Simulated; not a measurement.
# Barriers and T(E) in SiC/BP/TaC

Aim: where the metal's Fermi level sits in the semiconductor's gap in SiC/BP/TaC, and what the stack passes. The semiconductor is SiC zinc blende(111), undoped, with its far face capped by hydrogen, and the metal is TaC rock salt(111), with BP zinc blende(111) between them (whole bilayers). After relaxation the nearest pair at the metal is C–B at 2.46 Å, at a slant. The common net has a side of 3.097 Å, which strains the semiconductor by +0.0 %, the layer between by -3.7 % and the metal by -2.2 %, against typed lattice constants near PBE's. The first steps treat the bulk crystals alone.

Main program and level: unnamed code; PBE DFT, plane waves, PAW files, in the first sound run; inputs show where later runs differ.

This is a report of a sequence of runs, with most program output left out.

**1. The starting structure**

The structure is cubic, space group F-43m (No. 216). The conventional cell has a = 4.380 Å, b = 4.380 Å, c = 4.380 Å, α = 90.00°, β = 90.00°, γ = 90.00°. Nearest to Si lie 4 C at 1.90 Å. Nearest to C lie 4 Si at 1.90 Å. Farther neighbours are not listed.

**2. The strained electrode, electrode SiC zinc blende(111)**

The electrode is held to the junction's net and relaxed along the normal; its spacing is used for the ideal lead layers.

File input.yaml:

```yaml
crystal:
  lattice:
    - [3.097, 0.0, 0.0]
    - [-1.5485, 2.6820806755, 0.0]
    - [0.0, 0.0, 7.5866014998]
  atoms:
    - { symbol: Si, position: [0.0, 0.0, 0.0] }
    - { symbol: C, position: [0.0, 0.0, 0.25] }
    - { symbol: Si, position: [0.3333333333, 0.6666666667, 0.3333333333] }
    - { symbol: C, position: [0.3333333333, 0.6666666667, 0.5833333333] }
    - { symbol: Si, position: [0.6666666667, 0.3333333333, 0.6666666667] }
    - { symbol: C, position: [0.6666666667, 0.3333333333, 0.9166666667] }
kpoints:
  mp_grid: { grid: [12, 12, 4] }
scf:
  occupations: { method: fermi_dirac, width: 0.1 }
  max_iter: 150
hamiltonian:
  xc: pbe
relax:
  f_tol: 0.01
  max_steps: 40
  cell: { fix: [a, b, angles] }
```

Launch:

```bash
dft run input.yaml --threads 4 --pin off --max-ram 16384MiB --backend cpu --events-out ev --progress --plain --runs-dir out
```

Elapsed: 3.8 s, on 4 threads of Intel Xeon Platinum 8488C (Sapphire Rapids), shared host; peak memory 0.49 GiB.

Little changed from the start: no atom moved by 0.005 Å and no cell edge by 0.1 %.

Numbers from this step:

| Quantity | Value |
| --- | --- |
| free energy | -2661.4807 eV |
| Fermi energy | 10.07 eV |
| pressure | -0.01165 GPa |

**3. Layer spacing of the electrode, electrode TaC rock salt(111)**

System of this step: TaC. It takes space group R-3m (No. 166, trigonal). Conventional cell: a = 3.097 Å, b = 3.097 Å, c = 7.881 Å, α = 90.00°, β = 90.00°, γ = 120.00°. Nearest to Ta lie 6 C at 2.22 Å. Nearest to C lie 6 Ta at 2.22 Å. Farther neighbours are not listed.

input.yaml, the sections that differ from step 2:

```yaml
crystal:
  lattice:
    - [3.097, 0.0, 0.0]
    - [-1.5485, 2.6820806755, 0.0]
    - [0.0, 0.0, 7.8810501371]
  atoms:
    - { symbol: Ta, position: [0.0, 0.0, 0.0] }
    - { symbol: C, position: [0.3333333333, 0.6666666667, 0.1666666667] }
    - { symbol: Ta, position: [0.6666666667, 0.3333333333, 0.3333333333] }
    - { symbol: C, position: [0.0, 0.0, 0.5] }
    - { symbol: Ta, position: [0.3333333333, 0.6666666667, 0.6666666667] }
    - { symbol: C, position: [0.6666666667, 0.3333333333, 0.8333333333] }
# kpoints, scf, hamiltonian, relax: as in step 2
```

Elapsed: 3.8 s, on 4 threads; peak memory 0.51 GiB; 14 s of CPU time.

Little changed from the start: no atom moved by 0.005 Å and no cell edge by 0.1 %.

This step gave:

- free energy: -30553.0665 eV
- Fermi energy: 20.31 eV
- pressure: 9.629 GPa

**4. Relaxation**

System of this step: SiC/BP/TaC. The cell holds 18 atoms: 6 C, 3 Si, 3 P, 3 B, 2 Ta and 1 H. Its edges and angles: a = 3.097 Å, b = 3.097 Å, c = 36.339 Å, α = 90.0°, β = 90.0°, γ = 120.0°. Vacuum lies along c.

The bonds at the contact set its dipole, and with it the barrier heights, so the interface is relaxed first in a short slab. The dipole correction removes the field between the unlike outer faces.

File input.yaml:

```yaml
crystal:
  lattice:
    - [3.097, 0.0, 0.0]
    - [-1.5485, 2.6820806755, 0.0]
    - [0.0, 0.0, 36.3393576869]
  atoms:
    - { symbol: C, position: [0.0, 0.0, 0.2201469841] }
    - { symbol: Si, position: [0.33333333, 0.66666667, 0.2375445616] }
    - { symbol: C, position: [0.33333333, 0.66666667, 0.2897372941] }
    - { symbol: Si, position: [0.66666667, 0.33333333, 0.3071348716] }
    - { symbol: C, position: [0.66666667, 0.33333333, 0.3593276041] }
    - { symbol: Si, position: [0.0, 0.0, 0.3767251816] }
    - { symbol: P, position: [0.0, 0.0, 0.4380911535] }
    - { symbol: B, position: [0.33333333, 0.66666667, 0.4566366202] }
    - { symbol: P, position: [0.33333333, 0.66666667, 0.5122730203] }
    - { symbol: B, position: [0.66666667, 0.33333333, 0.5308184871] }
    - { symbol: P, position: [0.66666667, 0.33333333, 0.5864548872] }
    - { symbol: B, position: [0.0, 0.0, 0.6050003539] }
    - { symbol: C, position: [0.33333333, 0.66666667, 0.6352705642] }
    - { symbol: Ta, position: [0.66666667, 0.33333333, 0.6714161772] }
    - { symbol: C, position: [0.0, 0.0, 0.7075617901] }
    - { symbol: Ta, position: [0.33333333, 0.66666667, 0.743707403] }
    - { symbol: C, position: [0.66666667, 0.33333333, 0.7798530159] }
    - { symbol: H, position: [0.0, 0.0, 0.1898767738] }
kpoints:
  mp_grid: { grid: [8, 8, 1] }
scf:
  occupations: { method: fermi_dirac, width: 0.1 }
  max_iter: 150
hamiltonian:
  xc: pbe
efield:
  axis: 3
  dipole_correction: true
relax:
  f_tol: 0.04
  max_steps: 60
output:
  forces: true
```

Elapsed: 25 s, on 4 threads; peak memory 0.89 GiB; 93 s of CPU time.

The steps of the relaxation:

| step | energy less that of the first step (eV) | largest force component (eV/Å) |
| --- | --- | --- |
| 1 | 0.0000 | 4.2768 |
| 2 | -1.2245 | 1.1889 |
| 3 | -1.3525 | 0.5250 |
| 4 | -1.3742 | 0.4570 |
| 5 | -1.4138 | 0.2489 |
| 6 | -1.4124 | 0.3650 |
| 7 | -1.4189 | 0.1095 |
| 8 | -1.4201 | 0.0077 |
| 9 | -1.4201 | 0.0076 |

Relaxation step 6 was tried and not accepted.

The run keeps the 6 symmetry operations that it works with, so distortions that break them were not tested.

The atoms that moved most (Å):

```csv
atom,dx,dy,dz,length
C13,0.000,0.000,0.423,0.423
Ta16,0.000,0.000,0.371,0.371
Ta14,0.000,0.000,0.281,0.281
C15,0.000,0.000,0.281,0.281
B12,0.000,0.000,-0.174,0.174
P11,0.000,0.000,-0.162,0.162
Si6,0.000,0.000,-0.142,0.142
C17,0.000,0.000,0.131,0.131
```

Numbers from this step:

- free energy: -26026.9883 eV
- Fermi energy: 5.983 eV
- work function, upper face: 6.991 eV
- work function, lower face: 2.001 eV
- dipole moment: -0.2290 e·Å
- dipole field: -0.1373 V/Å

The largest force component on a free atom ends at 0.0076 eV/Å. The work functions of the outer faces are 2.00 and 6.99 eV.

**5. The contact's transmission, atomic planes in the barrier 4, gap between the electrodes 7.3 Å**

This step: PBE DFT, plane waves, PAW files; ballistic transmission by layer matching between semi-infinite leads.

System of this step: SiC/BP/TaC. The cell holds 32 atoms: 14 C, 7 Si, 2 P, 2 B, 6 Ta and 1 H. Its edges and angles: a = 3.097 Å, b = 3.097 Å, c = 53.800 Å, α = 90.0°, β = 90.0°, γ = 120.0°. Regions: left electrode, 14 atoms (7 C and 7 Si); barrier, 4 atoms (2 P and 2 B); right electrode, 13 atoms (7 C and 6 Ta). Vacuum lies along c.

The semiconductor is one lead and the metal the other. The lead's open channels mark its band edges against the Fermi level.

File input.yaml:

```yaml
crystal:
  lattice:
    - [3.097, 0.0, 0.0]
    - [-1.5485, 2.6820806755, 0.0]
    - [0.0, 0.0, 53.799734652]
  atoms:
    - { symbol: C, position: [0.66666667, 0.33333333, 0.1505583634] }
    - { symbol: Si, position: [0.0, 0.0, 0.1623076655] }
    - { symbol: C, position: [0.0, 0.0, 0.1975599415] }
    - { symbol: Si, position: [0.33333333, 0.66666667, 0.2093092436] }
    - { symbol: C, position: [0.33333333, 0.66666667, 0.2445615196] }
    - { symbol: Si, position: [0.66666667, 0.33333333, 0.2563108217] }
    - { symbol: C, position: [0.66666667, 0.33333333, 0.2915630977] }
    - { symbol: Si, position: [0.0, 0.0, 0.3033123998] }
[... 20 atom lines left out ...]
    - { symbol: C, position: [0.33333333, 0.66666667, 0.821100209] }
    - { symbol: Ta, position: [0.66666667, 0.33333333, 0.8454940215] }
    - { symbol: C, position: [0.0, 0.0, 0.8698878341] }
    - { symbol: H, position: [0.66666667, 0.33333333, 0.1301121659] }
kpoints:
  mp_grid: { grid: [12, 12, 1] }
scf:
  occupations: { method: fermi_dirac, width: 0.1 }
  max_iter: 150
hamiltonian:
  xc: pbe
efield:
  axis: 3
  dipole_correction: true
output:
  transmission:
    kmesh: [18, 18]
    e_range: [-2.5, 2.5]
    de: 0.05
    leads: [[5, 7], [24, 26]]
  dos: { projected: true, e_range: [-6, 5], de: 0.05 }
  write_potential: true
  write_density: true
  volumetric_format: npy
  elf: true
```

The job ended after 95 s (4 threads; peak memory 2.2 GiB).

This step gave:

- free energy: -69400.4478 eV
- Fermi energy: 9.448 eV
- level to which the leads are filled: 0 eV from the Fermi level
- transmission at the Fermi level (a spin, zone mean): 0.004034
- channels of the lower lead: 0.02778
- channels of the upper lead: 1.204
- potential step in the lower lead: 126.1 meV
- potential step in the upper lead: 79.1 meV

One spin. Table of transmission, zone mean by energy, zero at the Fermi level:

```csv
energy (eV),"transmission, zone mean"
-2.400,0.0593
-2.300,0.0777
-2.200,0.0536
-2.000,0.0543
-1.800,0.0516
-1.600,0.0117
-1.400,0
-1.200,0
-1.000,0
-0.800,0
-0.600,0
-0.400,0
-0.200,0
0.000,0.00403
0.200,0.0107
0.400,0.0142
0.600,0.0187
0.800,0.0228
1.000,0.0373
1.200,0.0480
1.400,0.0772
1.600,0.156
1.750,0.196
1.800,0.176
2.000,0.169
2.200,0.220
2.350,0.294
2.400,0.280
```

One spin. Open channels, zone mean against energy, zero at the Fermi level:

```csv
energy (eV),lower lead,upper lead
-2.400,0.824,0.407
-2.200,0.620,0.333
-2.000,0.435,0.333
-1.800,0.287,0.361
-1.600,0.120,0.590
-1.400,0,0.664
-1.200,0,0.830
-1.000,0,0.861
-0.800,0,0.972
-0.600,0,1.02
-0.400,0,1.06
-0.200,0,1.13
0.000,0.0278,1.20
0.200,0.0648,1.33
0.400,0.120,1.37
0.600,0.176,1.43
0.800,0.213,1.49
1.000,0.306,1.65
1.200,0.343,1.78
1.400,0.361,1.80
1.600,0.472,1.64
1.800,0.528,1.88
2.000,0.602,2.10
2.200,0.639,2.14
2.400,0.843,2.27
```

Transmission over k1 and k2. At 0.0000 eV from the Fermi level.

Ten even steps from '_' (0.000) to '@' (0.202):
```
__++______________++________________
____________________________________
____________________________________
____________________________________
____________________________________
____________________________________
____________________________________
____________________________________
@@++______________________________++
____________________________________
____________________________________
____________________________________
____________________________________
____________________________________
____________________________________
____________________________________
__________________++______________++
@@________________@@________________
```
Columns: k1 (b1) from -0.5 to 0.444; rows upwards: k2 (b2) from -0.5 to 0.444.

Projected DOS an atom over height of the atomic layer and energy from the Fermi level. Layers: H C Si C Si C Si C Si C Si C Si C Si P B P B C Ta C Ta C Ta C Ta C Ta C Ta C; projections on atoms miss part of the total, and the computed bands can run out at the top of the range; a column is the mean of 2 neighbouring layers, the last of those left over.

Ten even steps from '_' (0.00 states/eV) to '@' (1.56 states/eV), each cell a mean:
```
__::..........--::::**::::..::**
..::..........::..::++======++==
..::........::::....--++++++++--
....::::::::::--::..--==++++==--
__..____......::..::========++++
____..........::..::--==--------
____________........::------::::
______________..__..::::::--::::
__________________....::::::::::
__________________......::::::--
__________________..........::++
__________________++--::......==
________________..==::........++
..______________..::....______--
....::::....____............__::
::--------::....::............++
::----------::::::::::::........
::==----------::::::==::::::--::
::----------::::--::**++====##--
::----------==----::##@@@@@@%%..
::::::::::::--::::..--++****++..
::..::::::::::::::..::::::::::__
```
Columns: height of the atomic layer (Å) from 7.55 to 46.1 (not evenly spaced); rows upwards: energy from the Fermi level (eV) from -6 to 5.

Electrostatic potential energy in the ca plane at fractional y = 0.333, with atoms of C and Si and B and Ta and H within 0.2 Å of it. With pseudopotentials it is smooth inside the atoms' cores, unlike the true potential.

Ten even steps from '0' (-45 eV) to '9' (14 eV), each cell a mean:
```
99999999999999999999878899999989998755788878
99999999999999999867314899999999997400377214
99999999999999999514101799999999997200165002
99999999999999999877414899999999998410377325
99999999999999999999888899999889998766789888
99999999999999999999988789998778999888999987
99999999999999999999987788988778999899999987
99999999999999999999988889998888999888899988
```
Columns run along c (16.0 Å, from fractional 0.01 to 0.31 of the cell; values clipped at the 3rd and 97th percentile), rows up along a (3.1 Å). Atoms in or near the plane, at fractional coordinates: C at (0.15, 0.67), Si at (0.26, 0.67), C at (0.29, 0.67), H at (0.13, 0.67).

ELF in the ca plane at fractional y = 0.333, with atoms of C and Si and B and Ta and H within 0.2 Å of it. It is the smooth field of the valence electrons, not physical close to the nuclei.

Values in units of 1e-1, 5 rows by 16 columns, each cell a mean:
```
0.0 0.0 0.0 0.0 0.1 4.1 8.2 7.0 6.8 1.4 3.5 1.8 4.4 4.6 6.5 7.5
0.0 0.0 0.0 0.0 0.4 6.9 9.9 4.9 5.2 0.5 0.7 0.6 2.3 2.5 8.4 3.5
0.0 0.0 0.0 0.0 0.1 4.2 8.2 6.8 6.7 1.3 3.4 1.8 4.4 4.5 6.6 7.3
0.0 0.0 0.0 0.0 0.0 0.3 1.3 4.2 4.9 4.4 8.2 4.3 5.5 6.1 2.1 5.5
0.0 0.0 0.0 0.0 0.0 0.2 1.1 4.1 4.8 4.5 8.3 4.3 5.5 6.1 1.9 5.4
```
Columns run along c (16.0 Å, from fractional 0.01 to 0.31 of the cell), rows up along a (3.1 Å). Atoms in or near the plane, at fractional coordinates: C at (0.15, 0.67), Si at (0.26, 0.67), C at (0.29, 0.67), H at (0.13, 0.67).

Valence density in the ca plane at fractional y = 0.333, with atoms of C and Si and B and Ta and H within 0.2 Å of it. It is the smooth field of the valence electrons, not physical close to the nuclei.

Ten even steps from '0' (0.0 e/Å³) to '9' (1.8 e/Å³), each cell a mean:
```
00000000000000000001134421001111000122211235
00000000000000000014579731000000000111113579
00000000000000000038999841000000000110024699
00000000000000000013568731000000000121113478
00000000000000000000124421001111001122211234
00000000000000000000012211112332111122110012
00000000000000000000001111112443111222100001
00000000000000000000012211112332111122110012
```
Columns run along c (16.0 Å, from fractional 0.00 to 0.30 of the cell), rows up along a (3.1 Å). Atoms in or near the plane, at fractional coordinates: C at (0.15, 0.67), Si at (0.26, 0.67), C at (0.29, 0.67), H at (0.13, 0.67).

The semiconductor's channels close between -1.55 and -0.10 eV. In the worse lead the potential repeats within 126 meV, which the program flags as too much for a lead, so a field runs through the lead, as a polar stacking gives, or the lead is short. At one or more of this run's solves the program warned of density in the dipole ramp over its bound, where dipole, forces and levels can be off.

(Part 1 of 2 ends here.)

[Logs are printed without paths, hosts, clocks, repeated set-up lines and the standing remarks that a program may print on its own settings, such as how far it seeks lower states.]

[Hosts, paths, dates, database ids (printed as entryN), source tags and the programs' standing remarks are cut or masked in the printed files.]
